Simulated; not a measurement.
# Gap series from Cu(111) / 4.0 Å vacuum / Cu(111), part 2 of 2

The current across several gaps between the same faces, first Cu(111) / 4.0 Å vacuum / Cu(111).

unnamed code; plane-wave DFT, PBE, PAW files; density and current solved under bias between two reservoirs (Landauer), atoms on ideal sites; PAW set soft_1.

So far. Step 2 (Gap of 4.0 Å): I/V at 0.4 V is 0.1501 G0 per cell.

## Step 3: Gap of 5.5 Å, plane to plane

The electrodes are moved to 5.5 Å; the physical settings stay.

The cell differs from the one that the last finished run ended in (c 63.916 → 65.416 Å).

File input.yaml:

```yaml
crystal:
  lattice:
    - [2.5561627297, 0.0, 0.0]
    - [-1.2780813649, 2.2137018601, 0.0]
    - [0.0, 0.0, 65.4161588404]
  atoms:
    - { symbol: Cu, position: [0.0, 0.0, 0.1070072001] }
    - { symbol: Cu, position: [0.3333333333, 0.6666666667, 0.1389121326] }
    - { symbol: Cu, position: [0.6666666667, 0.3333333333, 0.170817065] }
    - { symbol: Cu, position: [0.0, 0.0, 0.2027219975] }
    - { symbol: Cu, position: [0.3333333333, 0.6666666667, 0.2346269299] }
    - { symbol: Cu, position: [0.6666666667, 0.3333333333, 0.2665318624] }
    - { symbol: Cu, position: [0.0, 0.0, 0.2984367948] }
    - { symbol: Cu, position: [0.3333333333, 0.6666666667, 0.3303417273] }
    - { symbol: Cu, position: [0.6666666667, 0.3333333333, 0.3622466597] }
    - { symbol: Cu, position: [0.0, 0.0, 0.3941515922] }
    - { symbol: Cu, position: [0.3333333333, 0.6666666667, 0.4260565246] }
    - { symbol: Cu, position: [0.6666666667, 0.3333333333, 0.4579614571] }
    - { symbol: Cu, position: [0.3333333333, 0.6666666667, 0.5420385429] }
    - { symbol: Cu, position: [0.6666666667, 0.3333333333, 0.5739434754] }
    - { symbol: Cu, position: [0.0, 0.0, 0.6058484078] }
    - { symbol: Cu, position: [0.3333333333, 0.6666666667, 0.6377533403] }
    - { symbol: Cu, position: [0.6666666667, 0.3333333333, 0.6696582727] }
    - { symbol: Cu, position: [0.0, 0.0, 0.7015632052] }
    - { symbol: Cu, position: [0.3333333333, 0.6666666667, 0.7334681376] }
    - { symbol: Cu, position: [0.6666666667, 0.3333333333, 0.7653730701] }
    - { symbol: Cu, position: [0.0, 0.0, 0.7972780025] }
    - { symbol: Cu, position: [0.3333333333, 0.6666666667, 0.829182935] }
    - { symbol: Cu, position: [0.6666666667, 0.3333333333, 0.8610878674] }
    - { symbol: Cu, position: [0.0, 0.0, 0.8929927999] }
kpoints:
  mp_grid: { grid: [9, 9, 1] }
hamiltonian:
  xc: pbe
  pseudopotentials: { kind: paw, paw: { folder: soft_1 } }
scf:
  occupations: { method: fermi_dirac, width: 0.1 }
  max_iter: 80
output:
  current_voltage:
    leads: [[5, 6], [17, 18]]
    bias: [0.4, 0.8]
    kmesh: [20, 20]
    de: 0.036
    electrode_ends: [11, 12]
  write_potential: true
  write_density: true
  volumetric_format: npy
```

On the command line:

```sh
dft run input.yaml --threads 4 --pin off --max-ram 15360MiB --backend cpu --events-out ev --progress --plain --runs-dir out
```

Numbers of over 12 decimals in the logs are rounded to 6 here.

What it wrote:

```text
[...]
Crystal: 24 atoms, lattice volume = 370.163 Å³
Basis set: ecut = 420 eV, 7389 PW (Γ)
Bands: 274, of which v1, the nominal top of the filled ones, is band 228 counted from 1 (227 counted from 0)
Symmetry: 12 space group operations
[...]
k-points: 12 of 81
[...]
SCF iter   1: F=—  HF=-159024.002489 eV  |F-HF|=—  |Δ(HF+E_count)|=         —  Δρ=2.32e-1  dr2=1.20e2  ethr=3.10e-3  ⟨swp⟩=5.2  Hψ=11056  notcnv=0  defer=206
[...]
SCF iter  13: F=-159002.793010 eV  HF=-159002.793010 eV  |F-HF|=1.62e-7  |Δ(HF+E_count)|=   1.09e-6  Δρ=4.29e-6  dr2=5.89e-8  ethr=2.19e-11  ⟨swp⟩=13.2  Hψ=15454  notcnv=0
SCF 1 converged in 13 iterations: F = -159002.793010 eV  dr2 = 5.89e-8
[...]
bias +0 V, iteration  1: dr2 5.29e-2 eV, mean Fermi level 11.4811 eV
bias +0 V, iteration  2: dr2 7.95e-3 eV, mean Fermi level 11.4790 eV
bias +0 V, iteration  3: dr2 1.08e-3 eV, mean Fermi level 11.4822 eV
bias +0 V, iteration  4: dr2 1.88e-5 eV, mean Fermi level 11.4822 eV
bias +0 V, iteration  5: dr2 2.86e-5 eV, mean Fermi level 11.4829 eV
bias +0 V, iteration  6: dr2 1.55e-6 eV, mean Fermi level 11.4831 eV
bias +0 V, iteration  7: dr2 2.88e-7 eV, mean Fermi level 11.4833 eV
bias +0 V, iteration  8: dr2 7.67e-8 eV, mean Fermi level 11.4833 eV
bias +0.4 V, iteration  1: dr2 4.13e1 eV, mean Fermi level 11.4675 eV
bias +0.4 V, iteration  2: dr2 8.27e0 eV, mean Fermi level 11.4724 eV
bias +0.4 V, iteration  3: dr2 1.59e-1 eV, mean Fermi level 11.4874 eV
bias +0.4 V, iteration  4: dr2 8.11e-3 eV, mean Fermi level 11.4805 eV
bias +0.4 V, iteration  5: dr2 4.68e-4 eV, mean Fermi level 11.4807 eV
bias +0.4 V, iteration  6: dr2 3.67e-5 eV, mean Fermi level 11.4807 eV
bias +0.4 V, iteration  7: dr2 6.72e-6 eV, mean Fermi level 11.4809 eV
bias +0.4 V, iteration  8: dr2 9.93e-7 eV, mean Fermi level 11.4809 eV
bias +0.4 V, iteration  9: dr2 1.88e-7 eV, mean Fermi level 11.4809 eV
bias +0.4 V, iteration 10: dr2 3.12e-8 eV, mean Fermi level 11.4809 eV
bias +0.8 V, iteration  1: dr2 1.40e-2 eV, mean Fermi level 11.4779 eV
bias +0.8 V, iteration  2: dr2 5.58e-3 eV, mean Fermi level 11.4754 eV
bias +0.8 V, iteration  3: dr2 2.12e-4 eV, mean Fermi level 11.4759 eV
bias +0.8 V, iteration  4: dr2 4.78e-6 eV, mean Fermi level 11.4746 eV
bias +0.8 V, iteration  5: dr2 2.33e-5 eV, mean Fermi level 11.4744 eV
bias +0.8 V, iteration  6: dr2 1.84e-6 eV, mean Fermi level 11.4745 eV
bias +0.8 V, iteration  7: dr2 1.20e-6 eV, mean Fermi level 11.4744 eV
bias +0.8 V, iteration  8: dr2 1.96e-7 eV, mean Fermi level 11.4744 eV
bias +0.8 V, iteration  9: dr2 2.28e-8 eV, mean Fermi level 11.4743 eV
transmission: 150 of 1496 steps passed
transmission: 302 of 1496 steps passed
[...]
transmission: 1496 of 1496 steps passed
[...]
SCF converged after 13 iterations
Free energy (F): -159002.793010 eV
[...]
Internal energy: -159002.595100 eV  (E = F + TS)
E sigma→0 (E₀):  -159002.694055 eV
Entropy (-TS):   -0.197911 eV (-8.246 meV/atom)
Fermi energy:    11.479230 eV
[...]
--- Band table (eV; the first three rows and the last of 12) ---
  k-point 0: bands = [... 224 lower, 9.7837, 9.7837, 9.7837, 9.7837, 9.8578, 9.8779, 9.8779, 9.8779, ... 42 higher]
  k-point 1: bands = [... 224 lower, 9.7928, 9.7928, 9.7940, 9.8067, 9.8800, 9.8800, 9.8854, 9.8854, ... 42 higher]
  k-point 2: bands = [... 224 lower, 9.8855, 9.8855, 9.8931, 9.8931, 9.9702, 9.9803, 10.3588, 10.3722, ... 42 higher]
  k-point 11: bands = [... 224 lower, 14.7760, 14.7761, 14.7768, 14.7768, 14.8870, 14.8870, 14.8987, 14.8988, ... 42 higher]
--- Current–voltage curve ---
[...]
electrodes : end at 29.96 and 35.46 Å
  density    : 281 bands, filled at a thermal energy of 1.000e-1 eV; current at 300 K
[...]
At 0 V the conductance is 7.4645e-7 S, 1.3191e13 S/m².
```

Wall time 9 min (4 threads of Arm Neoverse V1, shared host); peak memory 3.3 GiB; 35 min of CPU time.

Numbers from this step:

```
free energy                               : -159002.7930 eV
energy at zero smearing                   : -159002.6941 eV
Fermi energy                              : 11.48 eV
conductance at 0 V                        : 1.32e13 S/m²
conductance at 0 V per cell               : 0.009634 G₀
current at 0.4 V                          : 2.77e-7 A
voltage drop at 0.4 V                     : 0.3871 V
current at 0.8 V                          : 4.59e-7 A
voltage drop at 0.8 V                     : 0.7722 V
I/V at the lowest positive bias, per cell : 0.008927 G₀
```

Cell area 5.659 Å². The current through one cell, I by bias:

```tsv
bias (V)	current through one cell, I (nA)
0.000	0
0.400	277
0.800	459
```

Curves for up to five of the biases; the window between the two Fermi levels is ±V/2. Transmission per spin, zone mean against energy, zero at the mean Fermi level; read off at these points:

```tsv
energy (eV)	0 V	0.4 V	0.8 V
-0.684	-	-	0.00542
-0.612	-	-	0.00565
-0.540	-	-	0.00546
-0.504	-	-	0.00562
-0.432	-	0.00731	0.00591
-0.360	-	0.00696	0.00576
-0.288	0.00896	0.00746	0.00602
-0.216	0.00916	0.00782	0.00649
-0.180	0.00881	0.00768	0.00674
-0.108	0.00942	0.00771	0.00727
-0.036	0.00984	0.00838	0.00783
0.000	0.00966	0.00874	0.00811
0.036	0.00935	0.00912	0.00836
0.108	0.0102	0.00995	0.00857
0.180	0.0113	0.0109	0.00720
0.216	0.0118	0.0113	0.00748
0.288	0.0131	0.0119	0.00808
0.360	-	0.00929	0.00867
0.432	-	0.0102	0.00877
0.504	-	-	0.00863
0.540	-	-	0.00901
0.612	-	-	0.00982
0.684	-	-	0.0107
```

The open channels of the leads at 0 V, zone mean by energy, zero at the Fermi level:

```tsv
energy (eV)	channels left	channels right
-0.288	0.802	0.802
-0.252	0.802	0.802
-0.216	0.802	0.802
-0.180	0.818	0.818
-0.144	0.802	0.802
-0.108	0.802	0.802
-0.072	0.802	0.802
-0.036	0.802	0.802
0.000	0.802	0.802
0.036	0.787	0.787
0.072	0.787	0.787
0.108	0.787	0.787
0.144	0.787	0.787
0.180	0.787	0.787
0.216	0.787	0.787
0.252	0.787	0.787
0.288	0.787	0.787
```

Table of Hartree potential energy less that at 0 V, planar mean by z:

```tsv
z (Å)	0.4 V (eV)	0.8 V (eV)
0	-0.0062	-0.0129
2	0.0678	0.134
4	0.141	0.280
6	0.196	0.388
8	0.197	0.390
10	0.197	0.389
12	0.196	0.389
14	0.195	0.387
16	0.194	0.384
18	0.194	0.383
20	0.192	0.381
22	0.193	0.383
24	0.192	0.382
26	0.193	0.383
28	0.191	0.379
30	0.192	0.382
32	0.103	0.223
34	-0.119	-0.199
36	-0.179	-0.347
38	-0.183	-0.357
40	-0.192	-0.382
42	-0.193	-0.386
44	-0.197	-0.397
46	-0.196	-0.394
48	-0.199	-0.401
50	-0.200	-0.403
52	-0.201	-0.406
54	-0.201	-0.405
56	-0.201	-0.406
58	-0.200	-0.406
60	-0.195	-0.389
62	-0.132	-0.263
64	-0.0585	-0.117
```

I/V at 0.4 V is 0.008927 G0 per cell, against 0.1501 at 4 Å.

By hand for the two widest gaps: β = ln(0.150/0.00893) / (5.5 − 4) Å = 1.88 Å⁻¹, and ħ²β²/8m = 0.9525 eV Å² × β² = 3.37 eV.

## Step 4: Differences of the sweep at 4.0 Å

This step: plane-wave DFT, PBE, PAW files; density and current solved under bias between two reservoirs (Landauer), differences of the sweep; PAW set soft_1.

Table of dI/dV by differences by bias:

```tsv
bias (V)	dI/dV by differences (G0 a cell)
0.200	0.150
0.600	0.129
```

## Step 5: Differences of the sweep at 5.5 Å

The dI/dV by differences by bias:

```tsv
bias (V)	dI/dV by differences (G0 a cell)
0.200	0.00893
0.600	0.00589
```

## Step 6: The decay with the gap

This step: plane-wave DFT, PBE, PAW files; density and current solved under bias between two reservoirs (Landauer), atoms on ideal sites; fit of ln against the gap; PAW set soft_1.

Conductance at 0 V against gap:

```tsv
gap (Å)	conductance at 0 V (S/m²)
4.000	2.2e14
5.500	1.3e13
```

Current at 0.8 V against gap:

```tsv
gap (Å)	current at 0.8 V (μA)
4.000	8.65
5.500	0.459
```

## Step 7: Summary of results

```
I/V at 0.4 V, gap 4 Å                         : 0.1501 G0 per cell
I/V at 0.4 V, gap 5.5 Å                       : 0.008927 G0 per cell
decay constant β between the two widest gaps  : 1.88 Å⁻¹
apparent barrier ħ²β²/8m from the widest gaps : 3.37 eV
```

In words: Between the two widest gaps the current (at 0.4 V) falls by a factor of 6.6 per ångström (β = 1.9 Å⁻¹), an apparent barrier of 3.4 eV. The gaps are counted from plane to plane of nuclei. An apparent barrier under the work function is expected while the two surface potentials overlap. At 0.8 V the share of the bias that falls between the cuts in the two leads rises from 86 % at 4 Å to 96.5 % at 5.5 Å. On every other k-point the current at 5.5 Å differs by up to 24 % (at 0.4 V), so the mesh isn't converged.

[Logs are printed without paths, hosts, clocks, repeated set-up lines and the standing remarks that a program may print on its own settings, such as how far it seeks lower states.]

[Hosts, paths, dates, database ids (printed as entryN), source tags and the programs' standing remarks are cut or masked in the printed files.]
